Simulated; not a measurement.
# Ir(111) / 5.0 Å vacuum / Zn(0001) under bias

Do two unlike metals across vacuum rectify? Test case: Ir(111) / 5.0 Å vacuum / Zn(0001).

Main program and level: unnamed code; plane-wave DFT, LDA, PAW files; density and current solved under bias between two reservoirs (Landauer), atoms on ideal sites; PAW set soft_1.

### Step 1. The starting structure

The cell holds 22 atoms: 11 Ir and 11 Zn. Cell: a = 2.715 Å, b = 2.715 Å, c = 64.996 Å, α = 90.0°, β = 90.0°, γ = 120.0°. It derives from Ir and Zn. Regions: left lead, 11 atoms (11 Ir); right lead, 11 atoms (11 Zn). Vacuum lies along c.

### Step 2. The bias sweep

The density is solved on a 8×8 mesh with one point along the slab's normal, since vacuum closes the cell; the transmission takes a finer 18×18 mesh, because tunnelling weighs small parts of the zone. The current is taken at 300 K, and the energy step of 0.036 eV resolves that Fermi function; the density is filled with the wider smearing of 0.1 eV, which the coarser mesh needs. The outer part of each lead acts as a reservoir. Both signs of the bias are run because the two electrodes differ.

Contents of input.yaml:

```yaml
crystal:
  lattice:
    - [2.7148657757, 0.0, 0.0]
    - [-1.3574328878, 2.3511427296, 0.0]
    - [0.0, 0.0, 64.9964596828]
  atoms:
    - { symbol: Ir, position: [0.0, 0.0, 0.1076981736] }
    - { symbol: Ir, position: [0.3333333333, 0.6666666667, 0.1418027792] }
    - { symbol: Ir, position: [0.6666666667, 0.3333333333, 0.1759073848] }
    - { symbol: Ir, position: [0.0, 0.0, 0.2100119905] }
    - { symbol: Ir, position: [0.3333333333, 0.6666666667, 0.2441165961] }
    - { symbol: Ir, position: [0.6666666667, 0.3333333333, 0.2782212017] }
    - { symbol: Ir, position: [0.0, 0.0, 0.3123258073] }
    - { symbol: Ir, position: [0.3333333333, 0.6666666667, 0.3464304129] }
    - { symbol: Ir, position: [0.6666666667, 0.3333333333, 0.3805350185] }
    - { symbol: Ir, position: [0.0, 0.0, 0.4146396241] }
    - { symbol: Ir, position: [0.3333333333, 0.6666666667, 0.4487442297] }
    - { symbol: Zn, position: [0.3333333333, 0.6666666667, 0.5256714966] }
    - { symbol: Zn, position: [0.6666666667, 0.3333333333, 0.5623345296] }
    - { symbol: Zn, position: [0.3333333333, 0.6666666667, 0.5989975626] }
    - { symbol: Zn, position: [0.6666666667, 0.3333333333, 0.6356605955] }
    - { symbol: Zn, position: [0.3333333333, 0.6666666667, 0.6723236285] }
    - { symbol: Zn, position: [0.6666666667, 0.3333333333, 0.7089866615] }
    - { symbol: Zn, position: [0.3333333333, 0.6666666667, 0.7456496945] }
    - { symbol: Zn, position: [0.6666666667, 0.3333333333, 0.7823127274] }
    - { symbol: Zn, position: [0.3333333333, 0.6666666667, 0.8189757604] }
    - { symbol: Zn, position: [0.6666666667, 0.3333333333, 0.8556387934] }
    - { symbol: Zn, position: [0.3333333333, 0.6666666667, 0.8923018264] }
kpoints:
  mp_grid: { grid: [8, 8, 1] }
hamiltonian:
  xc: lda
  pseudopotentials: { kind: paw, paw: { folder: soft_1 }, xc_functional: pbe }
scf:
  occupations: { method: fermi_dirac, width: 0.1 }
  max_iter: 80
output:
  current_voltage:
    leads: [[4, 5], [15, 17]]
    bias: [0.5, -0.5, 1.0, -1.0]
    kmesh: [18, 18]
    de: 0.036
    electrode_ends: [10, 11]
  write_potential: true
  write_density: true
  volumetric_format: npy
  elf: true
```

The run is started by

```
dft run input.yaml --threads 4 --pin off --max-ram 15360MiB --backend cpu --events-out ev --progress --plain --runs-dir out
```

Numbers of over 12 decimals in the logs are rounded to 6 here.

Output:

```text
Engine: dft, aarch64-unknown-linux-gnu
Pseudopotentials: kind: paw
Pseudopotential: Ir, paw, valence charge 17, recommended cutoff 420 eV (normal), soft_1/Ir.paw
Pseudopotential: Zn, paw, valence charge 12, recommended cutoff 420 eV (normal), soft_1/Zn.paw
Functional definition: SPW92
  exchange = slater_x
  correlation = pw_c
Crystal: 22 atoms, lattice volume = 414.875 Å³
Basis set: ecut = 420 eV, 8215 PW (Γ)
Bands: 192, of which v1, the nominal top of the filled ones, is band 160 counted from 1 (159 counted from 0)
Symmetry: 6 space group operations
Space group: P3m1 (ITA 156), of the structure as read, at distance tolerance 7.5e-5 Å
k-points: 10 of 64 (time reversal used)
Non-local potential: Ir, projectors of the file, l = 0: 3, l = 1: 2, l = 2: 2, l = 3: 1
Non-local potential: Zn, projectors of the file, l = 0: 2, l = 1: 2, l = 2: 3, l = 3: 1
PAW form: soft (Blöchl's): semilocal exchange-correlation on the pseudo side does not see the compensation charge
PAW frozen core: Ir, regenerated for the run's functional, and the local potential with it (the file was generated under x = pbe(κ = 0.804, μ = 0.219515), c = pbe(β = 0.066725))
PAW frozen core: Zn, regenerated for the run's functional, and the local potential with it (the file was generated under x = pbe(κ = 0.804, μ = 0.219515), c = pbe(β = 0.066725))
PAW one-centre angular grid: Ir, 590 points (default); XC on 64 Gauss nodes
PAW one-centre angular grid: Zn, 590 points (default); XC on 64 Gauss nodes
Initial wavefunctions: pseudopotential atomic-orbital guess
Functional: x = slater, c = lda
SCF iter   1: F=—  HF=-164024.301321 eV  |F-HF|=—  |Δ(HF+E_count)|=         —  Δρ=6.27e-2  dr2=3.51e3  ethr=3.10e-3  ⟨swp⟩=7.7  Hψ=8967  notcnv=0  defer=55
preconditioner: auto → LDOS  [metal: Δε(μ)=0.001 eV  Ē_g=8.203 eV  σ=0.100 eV  W_gap=0.00  n_scr=54 (ndim 8)  ℏωp=27.7 eV  f_vac=0.197  D(μ)=16.52/eV (n_scr^D=84)  β→1.0]
SCF iter   2: F=—  HF=-164021.130237 eV  |F-HF|=—  |Δ(HF+E_count)|=    3.17e0  Δρ=7.55e-2  dr2=1.74e2  ethr=3.10e-3  ⟨swp⟩=3.3  Hψ=4593  notcnv=0  defer=107
SCF iter   3: F=—  HF=-164015.484697 eV  |F-HF|=—  |Δ(HF+E_count)|=    5.65e0  Δρ=7.18e-3  dr2=1.47e1  ethr=3.10e-3  ⟨swp⟩=2.7  Hψ=3626  notcnv=0  defer=77
SCF iter   4: F=—  HF=-164015.305382 eV  |F-HF|=—  |Δ(HF+E_count)|=   1.79e-1  Δρ=6.55e-3  dr2=3.18e0  ethr=3.10e-3  ⟨swp⟩=2.0  Hψ=2332  notcnv=0  defer=77
SCF iter   5: F=—  HF=-164015.278384 eV  |F-HF|=—  |Δ(HF+E_count)|=   2.70e-2  Δρ=1.38e-3  dr2=4.35e-1  ethr=9.98e-4  ⟨swp⟩=2.0  Hψ=2225  notcnv=0  defer=77
SCF iter   6: F=—  HF=-164015.268260 eV  |F-HF|=—  |Δ(HF+E_count)|=   1.01e-2  Δρ=4.21e-4  dr2=5.07e-3  ethr=1.37e-4  ⟨swp⟩=1.8  Hψ=2576  notcnv=0  defer=77
SCF iter   7: F=—  HF=-164015.268134 eV  |F-HF|=—  |Δ(HF+E_count)|=   1.26e-4  Δρ=1.48e-4  dr2=3.72e-4  ethr=1.59e-6  ⟨swp⟩=2.2  Hψ=2650  notcnv=0  defer=77
SCF iter   8: F=—  HF=-164015.268159 eV  |F-HF|=—  |Δ(HF+E_count)|=   2.55e-5  Δρ=9.81e-5  dr2=1.01e-4  ethr=1.17e-7  ⟨swp⟩=2.2  Hψ=3118  notcnv=0  defer=77
SCF iter   9: F=—  HF=-164015.268153 eV  |F-HF|=—  |Δ(HF+E_count)|=   6.05e-6  Δρ=4.44e-5  dr2=3.89e-5  ethr=3.16e-8  ⟨swp⟩=2.1  Hψ=2934  notcnv=0  defer=77
SCF iter  10: F=—  HF=-164015.268426 eV  |F-HF|=—  |Δ(HF+E_count)|=   2.72e-4  Δρ=1.54e-5  dr2=1.98e-6  ethr=1.22e-8  ⟨swp⟩=2.0  Hψ=2645  notcnv=0  defer=77
SCF iter  11: F=—  HF=-164015.268425 eV  |F-HF|=—  |Δ(HF+E_count)|=   2.11e-7  Δρ=4.58e-6  dr2=4.22e-7  ethr=6.20e-10  ⟨swp⟩=2.6  Hψ=3173  notcnv=0  defer=77
SCF iter  12: F=-164015.268425 eV  HF=-164015.268425 eV  |F-HF|=7.21e-8  |Δ(HF+E_count)|=   2.36e-8  Δρ=3.53e-6  dr2=7.33e-8  ethr=3.13e-11  ⟨swp⟩=14.5  Hψ=8685  notcnv=0
SCF 1 converged in 12 iterations: F = -164015.268425 eV  dr2 = 7.33e-8
  greatest PAW one-centre occupation: 1.000 electrons in one spin orbital (limit 2), on the Ir atom at site 2 (counted from 0), in its partial waves of l = 0
bias +0 V, iteration  1: dr2 5.16e-2 eV, mean Fermi level 12.5942 eV
bias +0 V, iteration  2: dr2 5.00e-3 eV, mean Fermi level 12.5956 eV
bias +0 V, iteration  3: dr2 8.89e-4 eV, mean Fermi level 12.5966 eV
bias +0 V, iteration  4: dr2 4.05e-5 eV, mean Fermi level 12.5965 eV
bias +0 V, iteration  5: dr2 5.91e-6 eV, mean Fermi level 12.5966 eV
bias +0 V, iteration  6: dr2 1.09e-6 eV, mean Fermi level 12.5966 eV
bias +0 V, iteration  7: dr2 2.17e-7 eV, mean Fermi level 12.5966 eV
bias +0 V, iteration  8: dr2 1.34e-8 eV, mean Fermi level 12.5967 eV
bias +0.5 V, iteration  1: dr2 2.23e2 eV, mean Fermi level 12.4482 eV
bias +0.5 V, iteration  2: dr2 1.59e0 eV, mean Fermi level 12.5710 eV
bias +0.5 V, iteration  3: dr2 3.30e-1 eV, mean Fermi level 12.5880 eV
bias +0.5 V, iteration  4: dr2 5.18e-2 eV, mean Fermi level 12.5964 eV
bias +0.5 V, iteration  5: dr2 2.00e-3 eV, mean Fermi level 12.6003 eV
bias +0.5 V, iteration  6: dr2 6.06e-5 eV, mean Fermi level 12.6013 eV
bias +0.5 V, iteration  7: dr2 6.89e-6 eV, mean Fermi level 12.6011 eV
bias +0.5 V, iteration  8: dr2 1.78e-6 eV, mean Fermi level 12.6012 eV
bias +0.5 V, iteration  9: dr2 3.80e-7 eV, mean Fermi level 12.6012 eV
bias +0.5 V, iteration 10: dr2 4.04e-8 eV, mean Fermi level 12.6012 eV
bias -0.5 V, iteration  1: dr2 7.19e-3 eV, mean Fermi level 12.5918 eV
bias -0.5 V, iteration  2: dr2 9.37e-4 eV, mean Fermi level 12.5938 eV
bias -0.5 V, iteration  3: dr2 7.81e-5 eV, mean Fermi level 12.5949 eV
bias -0.5 V, iteration  4: dr2 4.52e-5 eV, mean Fermi level 12.5949 eV
bias -0.5 V, iteration  5: dr2 1.96e-5 eV, mean Fermi level 12.5951 eV
bias -0.5 V, iteration  6: dr2 9.71e-6 eV, mean Fermi level 12.5952 eV
[...]
bias -1 V, iteration  3: dr2 1.19e-3 eV, mean Fermi level 12.5925 eV
bias -1 V, iteration  4: dr2 5.33e-4 eV, mean Fermi level 12.5923 eV
bias -1 V, iteration  5: dr2 1.14e-4 eV, mean Fermi level 12.5926 eV
bias -1 V, iteration  6: dr2 4.85e-5 eV, mean Fermi level 12.5927 eV
bias -1 V, iteration  7: dr2 5.28e-6 eV, mean Fermi level 12.5927 eV
bias -1 V, iteration  8: dr2 5.76e-7 eV, mean Fermi level 12.5927 eV
bias -1 V, iteration  9: dr2 5.69e-7 eV, mean Fermi level 12.5927 eV
bias -1 V, iteration 10: dr2 4.16e-8 eV, mean Fermi level 12.5927 eV
transmission: 148 of 1480 steps passed
transmission: 296 of 1480 steps passed
[...]
transmission: 1517 of 1517 steps passed
WARN: The output density's exchange-correlation potential varies sharply where the density is thin. Do not read a vacuum level from v_tot or v_xc, or from such a field of the output density. On a cell that repeats whose density bears no net charge and no dipole along the vacuum's axis use v_es (v_loc + v_h of the components); under efield.dipole_correction with no amplitude use v_es + v_field, which holds any externa [...]
SCF converged after 12 iterations
Free energy (F): -164015.268425 eV
Harris-Foulkes:  -164015.268425 eV  (|F-HF|=7.21e-8)
Internal energy: -164014.704876 eV  (E = F + TS)
E sigma→0 (E₀):  -164014.986650 eV
Entropy (-TS):   -0.563550 eV (-25.616 meV/atom)
Fermi energy:    12.592181 eV
--- Per-component energies (eV) ---
  E_band       = -2597.440909
  E_kinetic    = 7563.982895
  E_local      = -662396.047185  (includes V_loc(G=0)·N_el)
  E_nonlocal   = 11176.845385
  E_hartree    = 326104.558868
  E_xc         = -3374.777638
  E_vxc        = -3389.987274  (∫ρ·V_xc dr)
  E_paw        = -118989.934496  (= ΣΔE_a)
  E_vpaw       = -7761.318802  (= ΣTr[D̂ρ^β])
  E_aug_tail   = 0.000826  (compensation charges beyond the density's cutoff)
  E_ewald      = 275879.009376
  E_core_change = 21.657094  (= ΣΔE_core)
  E_smearing   = -0.563550  (= −TS)
  E_closure    = -0.000000  (closes the sum)
  Σ components = -164015.268425   (vs F -164015.268425, Δ=0.00e0)
--- Band table (eV; the first three rows and the last of 10) ---
  k-point 0: bands = [... 156 lower, 11.2894, 11.2894, 11.3735, 11.3735, 11.3782, 11.3782, 11.5199, 11.5488, ... 28 higher]
  k-point 1: bands = [... 156 lower, 10.7862, 10.9254, 10.9704, 11.0974, 11.2405, 11.2850, 11.5161, 11.5653, ... 28 higher]
  k-point 2: bands = [... 156 lower, 11.0593, 11.2128, 11.4349, 11.4488, 11.6336, 11.8201, 12.0059, 12.0173, ... 28 higher]
  k-point 9: bands = [... 156 lower, 12.7120, 12.8007, 12.9231, 13.0068, 13.1015, 13.2642, 13.2726, 13.4242, ... 28 higher]
--- Current–voltage curve ---
  leads      : [4, 5] from 7.00 to 29.17 and [15, 17] from 34.17 to 58.00 Å, reservoirs outside 21.11 and 42.83
  electrodes : end at 29.17 and 34.17 Å
  density    : 220 bands, filled at a thermal energy of 1.000e-1 eV; current at 300 K
  bias (V)   current (A)   every other point   every other energy   edges, levels   drop (V)   electrons moved   misfit (meV)   iterations
        +0      0.0000e0            0.0000e0             0.0000e0        0.0000e0     +0.000            0.00e0           54.6   8
      +0.5     1.5404e-6           1.5513e-6            1.5417e-6      2.5753e-10     +0.488           6.19e-3           55.2   10
      -0.5    -1.3433e-6          -1.1518e-6           -1.3414e-6       2.9536e-9     -0.488          -7.00e-3           53.4   10
        +1     3.3502e-6           3.3455e-6            3.3570e-6      6.5759e-11     +0.972           1.31e-2           57.6   9
        -1    -2.5718e-6          -2.3359e-6           -2.5709e-6       1.8722e-9     -0.979          -1.43e-2           53.0   10
  At 0 V the conductance is 2.6458e-6 S, 4.1450e13 S/m².
```

Wall time 13 min (4 threads of Arm Neoverse V1, shared host); peak memory 2.6 GiB; 41 min of CPU time.

This step gave:

```
free energy                               : -164015.2684 eV
energy at zero smearing                   : -164014.9867 eV
Fermi energy                              : 12.59 eV
conductance at 0 V                        : 4.14e13 S/m²
conductance at 0 V per cell               : 0.03415 G₀
current at 0.5 V                          : 1.54e-6 A
voltage drop at 0.5 V                     : 0.4875 V
current at -0.5 V                         : -1.34e-6 A
voltage drop at -0.5 V                    : -0.4884 V
current at 1 V                            : 3.35e-6 A
voltage drop at 1 V                       : 0.9717 V
current at -1 V                           : -2.57e-6 A
voltage drop at -1 V                      : -0.9794 V
cell area                                 : 6.383 Å²
I/V at the lowest positive bias, per cell : 0.03976 G₀
```

Cell area 6.383 Å². Table of current through one cell, I by bias:

| bias (V) | current through one cell, I (μA) |
| --- | --- |
| -1.000 | -2.57 |
| -0.500 | -1.34 |
| 0.000 | 0 |
| 0.500 | 1.54 |
| 1.000 | 3.35 |

Curves for up to five of the biases; the window between the two Fermi levels is ±V/2. Table of transmission per spin, zone mean by energy, zero at the mean Fermi level; read off at these points:

| energy (eV) | 0 V | 0.5 V | -0.5 V | 1 V | -1 V |
| --- | --- | --- | --- | --- | --- |
| -0.792 | - | - | - | 0.0351 | 0.0324 |
| -0.720 | - | - | - | 0.0365 | 0.0252 |
| -0.648 | - | - | - | 0.0578 | 0.0245 |
| -0.540 | - | 0.0441 | 0.0329 | 0.0517 | 0.0247 |
| -0.468 | - | 0.0387 | 0.0299 | 0.0360 | 0.0266 |
| -0.396 | - | 0.0364 | 0.0301 | 0.0435 | 0.0334 |
| -0.324 | - | 0.0389 | 0.0305 | 0.0462 | 0.0323 |
| -0.252 | 0.0335 | 0.0407 | 0.0312 | 0.0392 | 0.0344 |
| -0.144 | 0.0332 | 0.0463 | 0.0312 | 0.0404 | 0.0323 |
| -0.072 | 0.0330 | 0.0459 | 0.0335 | 0.0405 | 0.0321 |
| 0.000 | 0.0333 | 0.0362 | 0.0366 | 0.0432 | 0.0330 |
| 0.072 | 0.0385 | 0.0348 | 0.0339 | 0.0507 | 0.0323 |
| 0.108 | 0.0428 | 0.0350 | 0.0346 | 0.0563 | 0.0341 |
| 0.144 | 0.0397 | 0.0385 | 0.0349 | 0.0605 | 0.0314 |
| 0.216 | 0.0413 | 0.0367 | 0.0368 | 0.0418 | 0.0332 |
| 0.252 | 0.0385 | 0.0380 | 0.0374 | 0.0386 | 0.0338 |
| 0.324 | - | 0.0499 | 0.0373 | 0.0369 | 0.0335 |
| 0.396 | - | 0.0479 | 0.0364 | 0.0390 | 0.0350 |
| 0.468 | - | 0.0457 | 0.0378 | 0.0437 | 0.0356 |
| 0.540 | - | 0.0450 | 0.0463 | 0.0543 | 0.0362 |
| 0.648 | - | - | - | 0.0579 | 0.0387 |
| 0.720 | - | - | - | 0.0610 | 0.0408 |
| 0.792 | - | - | - | 0.0543 | 0.0449 |

The open channels of the leads at 0 V, zone mean by energy, zero at the Fermi level:

| energy (eV) | channels left | channels right |
| --- | --- | --- |
| -0.288 | 1.45 | 0.725 |
| -0.252 | 1.45 | 0.738 |
| -0.216 | 1.45 | 0.738 |
| -0.180 | 1.45 | 0.738 |
| -0.144 | 1.41 | 0.738 |
| -0.108 | 1.41 | 0.756 |
| -0.072 | 1.49 | 0.775 |
| -0.036 | 1.52 | 0.775 |
| 0.000 | 1.56 | 0.775 |
| 0.036 | 1.65 | 0.793 |
| 0.072 | 1.69 | 0.762 |
| 0.108 | 1.69 | 0.762 |
| 0.144 | 1.73 | 0.873 |
| 0.180 | 1.75 | 0.836 |
| 0.216 | 1.88 | 0.873 |
| 0.252 | 1.78 | 0.910 |
| 0.288 | 1.78 | 0.836 |

Hartree potential energy less that at 0 V, planar mean against z:

| z (Å) | 0.5 V (eV) | -0.5 V (eV) | 1 V (eV) | -1 V (eV) |
| --- | --- | --- | --- | --- |
| 0 | 0.00443 | -0.0142 | 0.0019 | -0.0233 |
| 5 | 0.233 | -0.236 | 0.463 | -0.466 |
| 10 | 0.255 | -0.251 | 0.508 | -0.504 |
| 15 | 0.253 | -0.250 | 0.504 | -0.501 |
| 20 | 0.252 | -0.248 | 0.502 | -0.497 |
| 25 | 0.251 | -0.249 | 0.502 | -0.500 |
| 30 | 0.227 | -0.241 | 0.468 | -0.490 |
| 35 | -0.236 | 0.239 | -0.468 | 0.480 |
| 40 | -0.239 | 0.243 | -0.477 | 0.486 |
| 45 | -0.233 | 0.241 | -0.466 | 0.481 |
| 50 | -0.240 | 0.242 | -0.481 | 0.483 |
| 55 | -0.240 | 0.244 | -0.480 | 0.487 |
| 60 | -0.216 | 0.213 | -0.444 | 0.427 |

Valence density in the ca plane at fractional y = 0.667, with atoms of Ir and Zn within 0.2 Å of it. It is the smooth field of the valence electrons, not physical close to the nuclei.

Values in e/Å³, 5 rows by 16 columns, each cell a mean:
```
 1  2  1  2  0  0  0  0  0  0  0  0  0  0  0  0
 1  1  0  1  0  1  0  0  0  0  1  0  0  0  0  1
 0  0  0  0  1  6  2  0  0  0  8  1  0  0  1  9
 0  0  0  0  1  7  2  0  0  0 14  1  0  0  1 15
 0  1  0  1  0  3  1  0  0  0  1  0  0  0  0  1
```
Columns run along c (16.0 Å, from fractional 0.36 to 0.61 of the cell), rows up along a (2.7 Å). Atoms in or near the plane, at fractional coordinates: Ir at (0.45, 0.33), Zn at (0.53, 0.33), Zn at (0.60, 0.33).

Electrostatic potential energy in the ca plane at fractional y = 0.667, with atoms of Ir and Zn within 0.2 Å of it. With pseudopotentials it is smooth inside the atoms' cores, unlike the true potential.

Ten even steps from '0' (-57 eV) to '9' (18 eV), each cell a mean:
```
97546888545899888999999999999999997668999999
97546888545899888999999999999999997668999999
98767898767898656899999999987779998778998767
89888999888986212589999999963247999999997424
89999999999984000389999999840016999999985101
89999999999984000389999999840016999999985101
89888999888986201589999999963247999999996323
98767898767898656899999999987679998889998767
```
Columns run along c (16.0 Å, from fractional 0.36 to 0.61 of the cell; values clipped at the 3rd and 97th percentile), rows up along a (2.7 Å). Atoms in or near the plane, at fractional coordinates: Ir at (0.45, 0.33), Zn at (0.53, 0.33), Zn at (0.60, 0.33).

ELF in the ca plane at fractional y = 0.667, with atoms of Ir and Zn within 0.2 Å of it. It is the smooth field of the valence electrons, not physical close to the nuclei.

Values, 5 rows by 16 columns, each cell a mean:
```
0.33 0.38 0.32 0.42 0.28 0.31 0.32 0.13 0.03 0.27 0.30 0.25 0.19 0.18 0.26 0.27
0.31 0.34 0.29 0.35 0.29 0.37 0.31 0.13 0.03 0.23 0.20 0.21 0.22 0.21 0.24 0.19
0.29 0.27 0.21 0.28 0.33 0.54 0.40 0.13 0.04 0.19 0.04 0.15 0.32 0.32 0.19 0.03
0.29 0.27 0.19 0.29 0.33 0.53 0.42 0.13 0.04 0.19 0.02 0.14 0.36 0.36 0.18 0.01
0.29 0.30 0.27 0.32 0.30 0.45 0.33 0.13 0.04 0.21 0.14 0.19 0.24 0.23 0.22 0.14
```
Columns run along c (16.0 Å, from fractional 0.36 to 0.61 of the cell), rows up along a (2.7 Å). Atoms in or near the plane, at fractional coordinates: Ir at (0.45, 0.33), Zn at (0.53, 0.33), Zn at (0.60, 0.33).

The biased cycles converged, and the potential of a lead differs from one period to the next by at most 58 meV, more than the few hundredths of an eV wanted.

By hand: at 1 V the transmission averages 0.0430 per spin between −V/2 and V/2, so I ≈ G0 T V = 7.748×10⁻⁵ S × 0.0430 × 1 V = 3.3e-6 A, against 3.4e-6 A from the program's sum.

### Step 3. Differences of the sweep

This step: plane-wave DFT, LDA, PAW files; density and current solved under bias between two reservoirs (Landauer), differences of the sweep; PAW set soft_1.

dI/dV by differences against bias:

| bias (V) | dI/dV by differences (G0 a cell) |
| --- | --- |
| -0.750 | 0.0317 |
| -0.250 | 0.0347 |
| 0.250 | 0.0398 |
| 0.750 | 0.0467 |

Rectification, by row:

| \|V\| (V) | I(+V) / \|I(-V)\| |
| --- | --- |
| 0.5 | 1.147 |
| 1 | 1.303 |

### Step 4. Outcome

- conductance at 0 V: 4.1e13 S/m²
- current density at -1 V: -4.03e13 A/m²
- current density at -0.5 V: -2.10e13 A/m²
- current density at 0.5 V: 2.41e13 A/m²
- current density at 1 V: 5.25e13 A/m²
- voltage drop at 1 V: 0.972 V

**Reading.** The junction passes 5.2e13 A/m² at 1 V and has a conductance of 4.1e13 S/m² at 0 V. With 0.034 G0 per surface cell the junction is in the tunnelling regime. 97.2 % of the bias falls between the cuts in the two leads at 1 V, the rest at the reservoirs. From 0.5 to 1 V in size, I/V changes by a factor of 1.1 on the positive branch (near linear) and 0.96 on the negative one (near linear). At ±1 V the current is 1.3 times larger when the lower lead has the higher Fermi level, and the half mesh gives the same sense (1.4). The leads' potential fails to repeat by up to 58 meV, more than the few hundredths of an eV wanted. On every other k-point the current differs by up to 14 % (at -0.5 V), so the mesh isn't converged. Spin-orbit coupling is left out, which matters for Ir. Zn(0001) is stretched by 1.9 % in plane to fit Ir(111), at its own atomic volume.

[Logs are printed without paths, hosts, clocks, repeated set-up lines and the standing remarks that a program may print on its own settings, such as how far it seeks lower states.]

[Hosts, paths, dates, database ids (printed as entryN), source tags and the programs' standing remarks are cut or masked in the printed files.]
